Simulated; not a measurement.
**A MoS2/WS2 heterostructure: alignment and tunnelling**

Aim: the band alignment of MoS2/WS2 and what a thin layer of the second crystal passes. The lead is MoS2 3R layers and the layer set into it WS2 3R layers, on a common net of side 3.17 Å (+0.0 % and +0.0 % against typed lattice constants near PBE's). Layer spacings come from each crystal relaxed along the normal on that net, and the joins take the mean spacing. The first steps treat the bulk crystals alone. r2SCAN has lattice constants of its own, so the true strain differs.

Main program and level: unnamed code; r2SCAN+D3(BJ) DFT, plane waves, PAW files, in the first sound run; inputs show where later runs differ.

Most raw output is cut from this account.

## (1) The structure

The structure is trigonal, space group R3m (No. 160). The conventional cell has a = 3.170 Å, b = 3.170 Å, c = 18.500 Å, α = 90.00°, β = 90.00°, γ = 120.00°. Nearest to S lie 3 W at 2.41 Å. W has 6 S at 2.41 Å nearest. Nearest to S lie 3 W at 2.41 Å. Farther neighbours and most contacts between anions are not listed.

## (2) Relaxing along the normal, crystal WS2 3R layers

The crystal is held to the common net and relaxed along the normal.

input.yaml reads:

```yaml
crystal:
  lattice:
    - [3.17, 0.0, 0.0]
    - [-1.585, 2.74530053, 0.0]
    - [0.0, 0.0, 18.5]
  atoms:
    - { symbol: S, position: [0.3333333333, 0.6666666667, 0.0] }
    - { symbol: W, position: [0.0, 0.0, 0.0848648649] }
    - { symbol: S, position: [0.3333333333, 0.6666666667, 0.1697297297] }
    - { symbol: S, position: [0.0, 0.0, 0.3333333333] }
    - { symbol: W, position: [0.6666666667, 0.3333333333, 0.4181981982] }
    - { symbol: S, position: [0.0, 0.0, 0.5030630631] }
    - { symbol: S, position: [0.6666666667, 0.3333333333, 0.6666666667] }
    - { symbol: W, position: [0.3333333333, 0.6666666667, 0.7515315315] }
    - { symbol: S, position: [0.6666666667, 0.3333333333, 0.8363963964] }
kpoints:
  mp_grid: { grid: [8, 8, 2] }
scf:
  occupations: { method: fixed }
  max_iter: 120
hamiltonian:
  xc: r2scan
  dispersion: d3bj
output: {}
relax:
  f_tol: 0.01
  max_steps: 40
  cell: { fix: [a, b, angles] }
```

The run is started by

```console
$ dft run input.yaml --threads 4 --pin off --max-ram 10240MiB --backend cpu --events-out ev --progress --plain --runs-dir out
```

Wall time 7.8 s (4 threads of AMD EPYC 9R45, shared host); peak memory 0.89 GiB.

Step by step:

```
step  energy less that of the first step (eV)  largest force component (eV/Å)  pressure (GPa)  volume (Å³)
   1                                   0.0000                          0.2475           -1.11       161.00
   2                                  -0.0008                          0.2077            0.75       163.02
   3                                  -0.0084                          0.0039           -0.06       161.65
  4*                                  -0.0085                          0.0039           -0.06       161.65
```

Relaxation steps marked * repeat the geometry before them on a plane-wave basis chosen anew for their cell, so energy and pressure can jump there.

Forces are held to the 18 operations that the run works with; a distortion that breaks them can't arise in this run.

```
conventional cell, symmetrised  before   after  change
                         a (Å)   3.170   3.170  +0.0 %
                         b (Å)   3.170   3.170  +0.0 %
                         c (Å)  18.500  18.575  +0.4 %
              volume (Å³/atom)   17.89   17.96  +0.4 %
```

The atoms that moved most (Å, as changes of fractional coordinates times the final cell):

```
atom     dx     dy      dz  length
  S4  0.000  0.000   0.017   0.017
  S1  0.000  0.000   0.017   0.017
  S7  0.000  0.000   0.017   0.017
  S9  0.000  0.000  -0.017   0.017
  S3  0.000  0.000  -0.017   0.017
  S6  0.000  0.000  -0.017   0.017
```

Numbers from this step:

```yaml
free_energy: -36636.7019 eV
fermi_energy: 11.45 eV
pressure: -0.05962 GPa
```

The relaxation ends with a largest force component of 0.0039 eV/Å.

## (3) Band edges, crystal WS2 3R layers

This step: r2SCAN DFT, plane waves, PAW files.

The band edges of this cell are searched, off the mesh as well.

input.yaml reads:

```yaml
crystal:
  lattice:
    - [3.17, 0.0, 0.0]
    - [-1.585, 2.74530053, 0.0]
    - [0.0, 0.0, 18.5749865204]
  atoms:
    - { symbol: S, position: [0.3333333333, 0.6666666667, 0.0009136869] }
    - { symbol: W, position: [0.0, 0.0, 0.0848523586] }
    - { symbol: S, position: [0.3333333333, 0.6666666667, 0.1688285491] }
    - { symbol: S, position: [0.0, 0.0, 0.3342470202] }
    - { symbol: W, position: [0.6666666667, 0.3333333333, 0.4181856919] }
    - { symbol: S, position: [0.0, 0.0, 0.5021618824] }
    - { symbol: S, position: [0.6666666667, 0.3333333333, 0.6675803535] }
    - { symbol: W, position: [0.3333333333, 0.6666666667, 0.7515190253] }
    - { symbol: S, position: [0.6666666667, 0.3333333333, 0.8354952158] }
kpoints:
  mp_grid: { grid: [12, 12, 2] }
  band_path: { path: [VBM, CBM], npoints: 24 }
scf:
  occupations: { method: fixed }
  max_iter: 120
hamiltonian:
  xc: r2scan
output:
  eigenvalues: true
checkpoint:
  write: WS2.run
  compress: false
  write_wavefunctions: false
```

The job ended after 13 s (4 threads; peak memory 0.95 GiB; 49 s of CPU time).

Numbers from this step:

| Property | Result |
| --- | --- |
| free energy | -36634.8983 eV |
| gap on the k-mesh | 1.155 eV |
| gap on path | 1.146 eV, by band count; negative where bands overlap |
| edge places on path | 0, 0.7221 1/A along the path |

Electronic bands along the path, in eV, zero at the Fermi level (highest filled level under fixed occupations); v1 is the highest filled band, c1 the lowest empty one:

```
  point     v4     v3     v2     v1    c1    c2    c3    c4
    VBM  -2.48  -0.62  -0.62   0.00  2.34  2.34  2.34  2.34
halfway  -1.69  -1.13  -0.84  -0.73  1.76  1.95  2.06  2.19
    CBM  -2.02  -1.68  -1.68  -1.64  1.15  1.68  1.68  2.30
```

The searched edges give 1.15 eV, against 1.16 eV on the mesh.

## (4) Relaxing along the normal, crystal MoS2 3R layers

This step: r2SCAN+D3(BJ) DFT, plane waves, PAW files.

System of this step: MoS2. The structure is trigonal, space group R3m (No. 160). The conventional cell has a = 3.170 Å, b = 3.170 Å, c = 18.400 Å, α = 90.00°, β = 90.00°, γ = 120.00°. S has 3 Mo at 2.40 Å nearest. Mo has 6 S at 2.40 Å nearest. Nearest to S lie 3 Mo at 2.40 Å. Farther neighbours and most contacts between anions are not listed.

input.yaml reads:

```yaml
crystal:
  lattice:
    - [3.17, 0.0, 0.0]
    - [-1.585, 2.74530053, 0.0]
    - [0.0, 0.0, 18.4]
  atoms:
    - { symbol: S, position: [0.3333333333, 0.6666666667, 0.0] }
    - { symbol: Mo, position: [0.0, 0.0, 0.0847826087] }
    - { symbol: S, position: [0.3333333333, 0.6666666667, 0.1695652174] }
    - { symbol: S, position: [0.0, 0.0, 0.3333333333] }
    - { symbol: Mo, position: [0.6666666667, 0.3333333333, 0.418115942] }
    - { symbol: S, position: [0.0, 0.0, 0.5028985507] }
    - { symbol: S, position: [0.6666666667, 0.3333333333, 0.6666666667] }
    - { symbol: Mo, position: [0.3333333333, 0.6666666667, 0.7514492754] }
    - { symbol: S, position: [0.6666666667, 0.3333333333, 0.8362318841] }
kpoints:
  mp_grid: { grid: [8, 8, 2] }
scf:
  occupations: { method: fixed }
  max_iter: 120
hamiltonian:
  xc: r2scan
  dispersion: d3bj
output: {}
relax:
  f_tol: 0.01
  max_steps: 40
  cell: { fix: [a, b, angles] }
```

The job ended after 7.4 s (4 threads; peak memory 0.87 GiB).

Step by step:

```
step  energy less that of the first step (eV)  largest force component (eV/Å)  pressure (GPa)  volume (Å³)
   1                                   0.0000                          0.1603           -0.59       160.13
   2                                  -0.0010                          0.1100            0.46       161.30
   3                                  -0.0034                          0.0016            0.07       160.48
  4*                                  -0.0035                          0.0016            0.07       160.48
```

Relaxation steps marked * repeat the geometry before them on a plane-wave basis chosen anew for their cell, so energy and pressure can jump there.

The run keeps the 18 symmetry operations that it works with, so distortions that break them were not tested.

```
conventional cell, symmetrised  before   after  change
                         a (Å)   3.170   3.170  +0.0 %
                         b (Å)   3.170   3.170  +0.0 %
                         c (Å)  18.400  18.440  +0.2 %
              volume (Å³/atom)   17.79   17.83  +0.2 %
```

The atoms that moved most (Å, as changes of fractional coordinates times the final cell):

```
atom     dx     dy      dz  length
  S7  0.000  0.000   0.011   0.011
  S4  0.000  0.000   0.011   0.011
  S1  0.000  0.000   0.011   0.011
  S6  0.000  0.000  -0.010   0.010
  S3  0.000  0.000  -0.010   0.010
  S9  0.000  0.000  -0.010   0.010
```

The relaxed structure:

```cif
data_structure
_symmetry_space_group_name_H-M 'P 1'
_symmetry_Int_Tables_number 1
_cell_length_a 3.1700
_cell_length_b 3.1700
_cell_length_c 18.4404
_cell_angle_alpha 90.000
_cell_angle_beta 90.000
_cell_angle_gamma 120.000
_cell_volume 160.48
loop_
_atom_site_label
_atom_site_type_symbol
_atom_site_fract_x
_atom_site_fract_y
_atom_site_fract_z
_atom_site_occupancy
S1 S 0.33333 0.66667 0.00058 1
Mo2 Mo 0.00000 0.00000 0.08477 1
S3 S 0.33333 0.66667 0.16900 1
S4 S 0.00000 0.00000 0.33391 1
Mo5 Mo 0.66667 0.33333 0.41810 1
S6 S 0.00000 0.00000 0.50234 1
S7 S 0.66667 0.33333 0.66724 1
Mo8 Mo 0.33333 0.66667 0.75143 1
S9 S 0.66667 0.33333 0.83567 1
```

Numbers from this step:

| Item | Value |
| --- | --- |
| free energy | -20348.2354 eV |
| Fermi energy | 10.89 eV |
| pressure | 0.07346 GPa |

The relaxation ends with a largest force component of 0.0016 eV/Å.

## (5) Band edges, crystal MoS2 3R layers

This step: r2SCAN DFT, plane waves, PAW files.

The band edges of the next crystal.

input.yaml reads:

```yaml
crystal:
  lattice:
    - [3.17, 0.0, 0.0]
    - [-1.585, 2.74530053, 0.0]
    - [0.0, 0.0, 18.4403535745]
  atoms:
    - { symbol: S, position: [0.3333333333, 0.6666666667, 0.0005766191] }
    - { symbol: Mo, position: [0.0, 0.0, 0.0847668739] }
    - { symbol: S, position: [0.3333333333, 0.6666666667, 0.1690043331] }
    - { symbol: S, position: [0.0, 0.0, 0.3339099525] }
    - { symbol: Mo, position: [0.6666666667, 0.3333333333, 0.4181002072] }
    - { symbol: S, position: [0.0, 0.0, 0.5023376664] }
    - { symbol: S, position: [0.6666666667, 0.3333333333, 0.6672432858] }
    - { symbol: Mo, position: [0.3333333333, 0.6666666667, 0.7514335406] }
    - { symbol: S, position: [0.6666666667, 0.3333333333, 0.8356709997] }
kpoints:
  mp_grid: { grid: [12, 12, 2] }
  band_path: { path: [VBM, CBM], npoints: 24 }
scf:
  occupations: { method: fixed }
  max_iter: 120
hamiltonian:
  xc: r2scan
output:
  eigenvalues: true
checkpoint:
  write: MoS2.run
  compress: false
  write_wavefunctions: false
```

It took 13 s on 4 threads; peak memory 0.92 GiB; 52 s of CPU time.

This step gave:

```
free energy         : -20346.4258 eV
gap on the k-mesh   : 1.012 eV
gap on path         : 1.007 eV, by band count; negative where bands overlap
edge places on path : 0, 0.7374 1/A along the path
```

The electronic bands at the labelled points (eV, zero at the Fermi level (highest filled level under fixed occupations); v1 is the highest filled band, c1 the lowest empty one):

```
  point     v4     v3     v2     v1    c1    c2    c3    c4
    VBM  -2.23  -0.55  -0.55   0.00  2.16  2.16  2.16  2.16
halfway  -1.46  -1.02  -0.79  -0.71  1.65  1.79  1.88  1.98
    CBM  -1.80  -1.64  -1.64  -1.60  1.01  1.50  1.50  1.90
```

The searched edges give 1.01 eV, against 1.01 eV on the mesh.

## (6) Transmission through the layer, stack MoS2 12 / WS2 3, barrier thickness 6.18 Å

This step: r2SCAN DFT, plane waves, PAW files; ballistic transmission by layer matching, the first crystal as both leads.

System of this step: MoS2 (12) / WS2 (3). The cell holds 15 atoms: 10 S, 4 Mo and 1 W. Its edges and angles: a = 3.170 Å, b = 3.170 Å, c = 30.833 Å, α = 92.9°, β = 87.1°, γ = 120.0°. Regions: 0: MoS2, 12 atoms (8 S and 4 Mo); 1: WS2, 3 atoms (2 S and 1 W). The structure's axis is c.

The layer is set into the first crystal, whose middle serves as both leads. T(E) is solved over a window about the lead's gap, at the wavevectors (0, 0) and (0.1797, 0.1823).

input.yaml reads:

```yaml
crystal:
  lattice:
    - [3.17, 0.0, 0.0]
    - [-1.585, 2.74530053, 0.0]
    - [1.585, -0.9151001767, 30.7788002728]
  atoms:
    - { symbol: S, position: [0.3333333333, 0.6666666667, 0.0] }
    - { symbol: Mo, position: [-0.0168134999, 0.0168134999, 0.0504404997] }
    - { symbol: S, position: [0.2996969064, 0.7003030936, 0.1009092807] }
    - { symbol: S, position: [-0.066569462, 0.066569462, 0.199708386] }
    - { symbol: Mo, position: [0.5832837048, 0.4167162952, 0.2501488857] }
    - { symbol: S, position: [-0.1002058889, 0.1002058889, 0.3006176667] }
    - { symbol: S, position: [0.5335277427, 0.4664722573, 0.399416772] }
    - { symbol: Mo, position: [0.1833809095, 0.8166190905, 0.4498572716] }
    - { symbol: S, position: [0.4998913158, 0.5001086842, 0.5003260527] }
    - { symbol: S, position: [0.1336249474, 0.8663750526, 0.5991251579] }
    - { symbol: Mo, position: [-0.2165218859, 0.2165218859, 0.6495656576] }
    - { symbol: S, position: [0.0999885205, 0.9000114795, 0.7000344386] }
    - { symbol: S, position: [-0.2664496542, 0.2664496542, 0.7993489627] }
    - { symbol: W, position: [0.3833313673, 0.6166686327, 0.850005898] }
    - { symbol: S, position: [-0.300228492, 0.300228492, 0.900685476] }
kpoints:
  mp_grid: { grid: [12, 12, 1] }
scf:
  occupations: { method: fermi_dirac, width: 0.02585 }
  max_iter: 120
hamiltonian:
  xc: r2scan
output:
  eigenvalues: true
  transmission:
    leads: [[4, 7]]
    kpoints: [[0.0, 0.0], [0.1797, 0.1823]]
    e_range: [-2.0, 2.5]
    de: 0.06
  write_potential: true
  write_density: true
  volumetric_format: npy
```

It took 16 s on 4 threads; peak memory 1.7 GiB.

Numbers from this step:

```yaml
free_energy: -39340.2003 eV
fermi_energy: 11.46 eV
potential_step_in_the_lower_lead: 1.7 meV
slowest_decay_in_the_lead_at_its_filling_level: 0.2365 Å⁻¹
```

One spin. Transmission, mean over the listed wavevectors against energy, zero at the Fermi level:

energy (eV), transmission, mean over the listed wavevectors and a bar:
```
    -2.00      0.481 ##############################
    -1.88      0.468 #############################
    -1.76      0.000 
    -1.64      0.478 ##############################
    -1.58      0.479 ##############################
    -1.52      0.478 ##############################
    -1.40      0.475 ##############################
    -1.28      0.471 #############################
    -1.16      0.466 #############################
    -1.04      0.459 #############################
    -0.92      0.449 ############################
    -0.80      0.434 ###########################
    -0.68      0.403 #########################
    -0.56      0.311 ###################
    -0.44      0.000 
    -0.32      0.000 
    -0.20      0.000 
    -0.08      0.000 
    -0.02      0.000 
     0.04      0.000 
     0.16      0.000 
     0.34      0.000 
     0.46      0.000 
     0.58      0.178 ###########
     0.70      0.297 ##################
     0.82      0.337 #####################
     0.88      0.343 #####################
     0.94      0.339 #####################
     1.06      0.248 ###############
     1.18      0.000 
     1.30      0.000 
     1.42      0.381 ########################
     1.54      0.269 #################
     1.66      0.001 
     1.78      0.001 
     1.90      0.036 ##
     1.96      0.064 ####
     2.02      0.008 #
     2.14      0.000 
     2.26      0.000 
     2.38      0.000 
     2.50      0.000
```

Lower lead, k parallel (0, 0); values up to 1.5 1/Å, a degenerate pair printed once or twice; energies at which all values exceed this have no row. Im kz of the slowest decaying states against energy, zero at the Fermi level:

```
energy (eV)  decay 1 (Å⁻¹)  decay 2 (Å⁻¹)  decay 3 (Å⁻¹)  decay 4 (Å⁻¹)
     -2.000          0.747           1.03           1.20              -
     -1.820        0.00779          0.766           1.02           1.18
     -1.580          0.783           1.00           1.15              -
     -1.400          0.790          0.992           1.13              -
     -1.220          0.794          0.979           1.11              -
     -0.980          0.795          0.959           1.07              -
     -0.800          0.793          0.943           1.05              -
     -0.620          0.789          0.926           1.02              -
     -0.380          0.161          0.780          0.902          0.981
     -0.200          0.265          0.771          0.881          0.947
     -0.020          0.345          0.760          0.859          0.909
      0.220          0.446          0.742          0.826          0.846
      0.400          0.536          0.726          0.777          0.797
      0.580          0.664          0.707          0.765           1.40
      0.820          0.672          0.678          0.714           1.38
      1.000          0.653          0.666          0.676           1.36
      1.180          0.604          0.623          0.678           1.35
      1.420          0.475          0.575          0.680           1.33
      1.600          0.250          0.538          0.681           1.31
      1.780          0.119          0.527          0.681           1.29
      2.020          0.581          0.679           1.27              -
      2.200          0.341          0.621          0.677           1.25
      2.380          0.441          0.652          0.674           1.23
```

Lower lead, k parallel (0.1797, 0.1823); values up to 1.5 1/Å, a degenerate pair printed once or twice; energies at which all values exceed this have no row. The Im kz of the slowest decaying states by energy, zero at the Fermi level:

```
energy (eV)  decay 1 (Å⁻¹)  decay 2 (Å⁻¹)  decay 3 (Å⁻¹)  decay 4 (Å⁻¹)
      -2.00          0.203          0.361          0.602          0.919
      -1.82          0.242          0.495          0.575           1.02
      -1.64          0.266          0.550          0.573           1.07
      -1.46          0.282          0.577          0.584           1.09
      -1.28          0.291          0.584          0.608           1.09
      -1.10          0.297          0.591          0.628           1.09
      -0.92          0.298          0.598          0.646           1.10
      -0.74          0.295          0.605          0.664           1.10
      -0.56          0.288          0.613          0.684           1.10
      -0.38          0.277          0.622          0.708           1.11
      -0.20          0.260          0.633          0.743           1.11
      -0.02          0.237          0.652          0.804          1.000
       0.16          0.203          0.714          0.816          0.907
       0.34          0.150          0.684          0.688          0.929
       0.52          0.619          0.621          0.940          0.948
       0.70          0.562          0.562          0.941          0.949
       0.88          0.502          0.503          0.935          0.944
       1.06          0.422          0.427          0.927          0.936
       1.24          0.191          0.193          0.443          0.917
       1.42          0.105          0.475          0.904          0.914
       1.60         0.0107          0.249          0.484          0.891
       1.78          0.260          0.487          0.877          0.887
       1.96          0.191          0.487          0.862          0.872
       2.14          0.222          0.226          0.487          0.846
       2.32          0.293          0.296          0.487          0.830
       2.50          0.332          0.335          0.486          0.814
```

At the listed wavevectors the lead's channels close after -0.50 eV and open again at +0.52 eV (grid energies). At +0.72 eV, 0.2 eV over the upper of these grid energies, the mean transmission is 0.31, and at -0.70 eV it is 0.41. In the worse lead the potential repeats within 1.7 meV, which the program lets pass.

(Continued in part 2 of 3.)

[Logs are printed without paths, hosts, clocks, repeated set-up lines and the standing remarks that a program may print on its own settings, such as how far it seeks lower states.]

[Hosts, paths, dates, database ids (printed as entryN), source tags and the programs' standing remarks are cut or masked in the printed files.]
